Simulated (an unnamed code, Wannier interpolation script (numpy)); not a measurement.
# 2H PdTe2 monolayer: spin Hall conductivity from Wannier functions, part 3 of 3

Aim: the intrinsic spin Hall conductivity of 2H PdTe2 monolayer and its change with filling.

unnamed code; PBE, plane waves, spinors with spin–orbit coupling; Wannier interpolation.

So far. Step 7 (Sums over the zone): On the meshes from coarse to fine the spin Hall component z:xy at 100 K reads 1.151, 1.180 and 1.179 (hbar/e) e²/h. The last step changes it by under 1 %, so at the Fermi energy the sum has settled for this model. Step 8 (A variant): States near the Fermi energy mix d with s and p character, which a model of d functions alone can't follow. The s and p orbitals have to be projected too.

### Step 9. A variant

Level of this step: PBE plane-wave DFT on spinors with spin-orbit coupling, PAW potentials; Wannier functions (unnamed code).

This run tests a mistake that is easy to make.

input.yaml reads:

```yaml
crystal:
  lattice:
    - [3.9498902396, 0.0, 0.0]
    - [-1.9749451198, 3.4207052896, 0.0]
    - [0.0, 0.0, 16.59]
  atoms:
    - { symbol: Pd, position: [0.0, 0.0, 0.5] }
    - { symbol: Te, position: [0.3333333333, 0.6666666667, 0.5902702494] }
    - { symbol: Te, position: [0.3333333333, 0.6666666667, 0.4097297506] }
kpoints:
  mp_grid: { grid: [6, 6, 1] }
scf:
  occupations: { method: fermi_dirac, width: 0.05 }
  n_extra_bands: 8
  max_iter: 120
hamiltonian:
  xc: pbe
magnetization:
  noncollinear: true
  spin_orbit: true
checkpoint:
  read: ck
output:
  wannier:
    kmesh: [4, 4, 1]
    projections:
      - { species: Pd, l: s, shell: 5 }
      - { species: Pd, l: d, shell: 4 }
      - { species: Te, l: s, shell: 5 }
    seedname: w
    disentanglement:
      window: [-11.74, 7.56]
      frozen_window: [-11.74, 0.56]
      conv_tol: 1.0e-07
      mix: 1.0
    minimise: true
    conv_tol: 1.0e-05
    max_iter: 1500
    write_tb: true
```

Run with:

```bash
$ dft run input.yaml --threads 4 --pin off --max-ram 10240MiB --backend cpu --events-out ev --progress --plain --runs-dir out
```

Numbers of over 12 decimals in the logs are rounded to 6 here.

Output:

```text
Pd: the file doesn't list 5s, so it is added from the neutral free atom; the dataset's partial waves leave at most 7.1e-5 of an orbital's norm unspanned inside its sphere
scf.n_extra_bands = 8 over 50 filled bands (N_el = 50.0): the run solves 58 bands
Engine: dft, x86_64-unknown-linux-gnu
Pseudopotentials: kind: paw_fr
Pseudopotential: Pd, paw_fr, valence charge 18, recommended cutoff 420 eV (normal), Pd.paw#standard-fr
Pseudopotential: Te, paw_fr, valence charge 16, recommended cutoff 420 eV (normal), Te.paw#standard-fr
Functional definition: PBE
  parameter kappa = 0.804
  parameter beta = 0.066725
  exchange = pbe_x(kappa = kappa, mu = beta*pi^2/3)
  correlation = pbe_c(beta = beta)
non-collinear run that drives no moment, with spin-orbit: no starting moment large enough to seed its density (crystal.atoms[].spin), no starting occupations that ask for one, no magnetisation constraint and no magnetic field, so the semilocal B_xc is pinned to zero
Crystal: 3 atoms, lattice volume = 224.154 Å³
Basis set: ecut = 420 eV, 4423 PW (Γ)
Bands: 58, of which v1, the nominal top of the filled ones, is band 50 counted from 1 (49 counted from 0)
Symmetry: 12 space group operations + 12 with time reversal
Magnetic group: BNS 187.210 (UNI 1440), of the structure as read, at distance tolerance 6.1e-5 Å
k-points: 7 of 36 (time reversal used)
Projection manifold: j_resolved (fully-relativistic pseudo-atomic orbitals)
Non-local potential: Pd, projectors of the file, l = 0: 2, l = 1: 4, l = 2: 4, l = 3: 2
Non-local potential: Te, projectors of the file, l = 0: 2, l = 1: 4, l = 2: 4, l = 3: 4
PAW form: soft (Blöchl's): semilocal exchange-correlation on the pseudo side does not see the compensation charge
PAW one-centre angular grid: Pd, 590 points (default); XC on 64 Gauss nodes
PAW one-centre angular grid: Te, 590 points (default); XC on 64 Gauss nodes
Initial density: read from a saved state, or passed on in memory by an earlier SCF of this step, an earlier step, the calling program or the single point that the run made first
Stability of the state it starts from, as read at its close in the noncollinear treatment: not read negative (Ritz values of 1 − χ₀K, real part plus size of imaginary part, from 1.0 to 1.1, by its mixing steps under the symmetry group of the SCF that read it)
Initial wavefunctions: pseudopotential atomic-orbital guess
Functional: x = pbe(κ = 0.804, μ = 0.219515), c = pbe(β = 0.066725)
iter 1 solved again at ethr=1.36e-6 eV; its pass at ethr=3.10e-3 eV (dr2=6.80e-4 eV) is discarded
[...]
WARN: eigensolver did not converge in 7 slots of this pass, the one above among them; of largest residual over every band (k=2): 2 band(s) unlocked (lowest unlocked band 56, counted from 0; max residual 2.03e-3 eV among the unlocked bands, 2.03e-3 eV over every band); of lowest unlocked band (k=0): band 54
the Wannier pass solved 7 of the 16 points of its mesh, and has the states at the others by symmetry: states obtained by the crystal's operations at points that were solved too leave a residual of 4.02e-13 eV (read by the count's bands and the next), within 1.11e-5 eV
NSCF: frozen V_eff on 7 k-points
the Wannier pass solved 7 of the 16 points of its mesh, and has the states at the others by symmetry: states obtained by the crystal's operations at points that were solved too leave a residual of 2.82e-13 eV (read by the count's bands and the next), within 1.11e-5 eV
SCF converged after 3 iterations
Magnetization: |M| = 0.0000 μB,  M = (+0.0000, +0.0000, +0.0000) μB
Absolute magnetization: 0.0000 μB (∫|m|)
  site 0: m = (+0.0000, +0.0000, +0.0000) μB, |m| = 0.0000 μB  (R = 1.13 Å)
  site 1: m = (+0.0000, +0.0000, +0.0000) μB, |m| = 0.0000 μB  (R = 1.13 Å)
  site 2: m = (+0.0000, +0.0000, +0.0000) μB, |m| = 0.0000 μB  (R = 1.13 Å)
Free energy (F): -20940.616513 eV
Harris-Foulkes:  -20940.616513 eV  (|F-HF|=8.55e-10)
Internal energy: -20940.600575 eV  (E = F + TS)
E sigma→0 (E₀):  -20940.608544 eV
Entropy (-TS):   -0.015938 eV (-5.313 meV/atom)
Fermi energy:    1.560065 eV
--- Per-component energies (eV) ---
  E_band       = -1252.721768
  E_kinetic    = 875.052257
  E_local      = -29467.398201  (includes V_loc(G=0)·N_el)
  E_nonlocal   = -403.489793
  E_hartree    = 14626.161952
  E_xc         = -416.801450
  E_vxc        = -419.067632  (∫ρ·V_xc dr)
  E_paw        = -13082.877727  (= ΣΔE_a)
  E_vpaw       = -1090.139047  (= ΣTr[D̂ρ^β])
  E_aug_tail   = -0.000168  (compensation charges beyond the density's cutoff)
  E_ewald      = 6928.752555
  E_smearing   = -0.015938  (= −TS)
  E_closure    = 0.000000  (closes the sum)
  Σ components = -20940.616513   (vs F -20940.616513, Δ=0.00e0)
--- Band table (eV; the first three rows and the last of 7) ---
  k-point 0: bands = [... 46 lower, 2.0649, 2.0649, 2.0879, 2.0879, 2.4176, 2.4176, 2.7870, 2.7870, ... 4 higher]
  k-point 1: bands = [... 46 lower, 1.0165, 1.0165, 1.4680, 1.4680, 1.7255, 1.7255, 2.5379, 2.5379, ... 4 higher]
  k-point 2: bands = [... 46 lower, -0.1633, -0.1633, 0.4865, 0.4865, 2.2121, 2.2121, 2.5546, 2.5546, ... 4 higher]
  k-point 6: bands = [... 46 lower, -1.3747, -1.1984, -0.1614, 0.0967, 1.2579, 1.4068, 2.8792, 2.9275, ... 4 higher]
WARN: one of the run's output files is refused, and neither it nor the files that depend on it are written in full: <dir> frozen window holds 20 > num_wann = 16 bands at ik = 1 (ik counts from 0, the k-points of the .win, .mmn and .eig files from 1)
Error: <dir> frozen window holds 20 > num_wann = 16 bands at ik = 1 (ik counts from 0, the k-points of the .win, .mmn and .eig files from 1)
```

It took 5.7 s on 4 threads of AMD EPYC 9R45 (Zen 5), shared host; peak memory 1.3 GiB.

The run ended with an error.

The program's message: “Error: <dir> frozen window holds 20 > num_wann = 16 bands at ik = 1 (ik counts from 0, the k-points of the .win, .mmn and .eig files from 1)”

The fault put into the input: no p orbitals.

With these orbitals left out, the frozen window holds more states than there are functions. The missing orbitals have to be projected too.

### Step 10. A check by hand

The log gives 275.2 (ħ/e) × S/cm for a cell 16.59 Å high. A sheet's conductance is that value times the height: 275.2 S/cm × 16.59×10⁻⁸ cm = 4.566×10⁻⁵ S. One quantum is e²/h = 3.874×10⁻⁵ S, so the sheet carries 1.179 (ħ/e) × e²/h, whatever the vacuum.

### Step 11. What came out

```json
{"spin Hall conductivity z:xy (spin:current,field) at 100 K": "1.179 (hbar/e) e²/h", "Wannier functions": "28, miss along the path 25 meV r.m.s. near the Fermi energy", "direct gap above the lowest 50 bands": "open", "Z₂ index of the sheet": "1"}
```

What this shows: The spin Hall conductivity z:xy is 1.18 (hbar/e) e²/h. Within ±1.0 eV this spin Hall component is largest in size, about 1.2, with the Fermi energy shifted by 0.05 eV, and it changes sign in that range; away from zero shift the mesh wasn't checked. The Z₂ index is 1: the filled bands are those of a quantum spin Hall system, with protected edge states across the direct gap. But these bands overlap the next ones in energy by 0.83 eV, so the system conducts: the index belongs to the lowest 50 bands, and no quantised response follows. Semilocal functionals can invert narrow gaps falsely. The curvature on the map reaches about 48 Å². Only the intrinsic part is computed; wherever there are carriers, scattering adds side-jump and skew parts of either sign.

[Logs and program files are shortened in this print: banners, set-up blocks, solver, clock and traceback lines can be left out without a mark of their own.]

[Logs are printed without paths, hosts, clocks, repeated set-up lines and the standing remarks that a program may print on its own settings, such as how far it seeks lower states.]

[Hosts, paths, dates, database ids (printed as entryN), source tags and the programs' standing remarks are cut or masked in the printed files.]

[Where a cell is said to come from a database of computed structures, the database is the Materials Project.]

[Lattice constants of own cells that a recipe calls measured were typed without a cited source.]
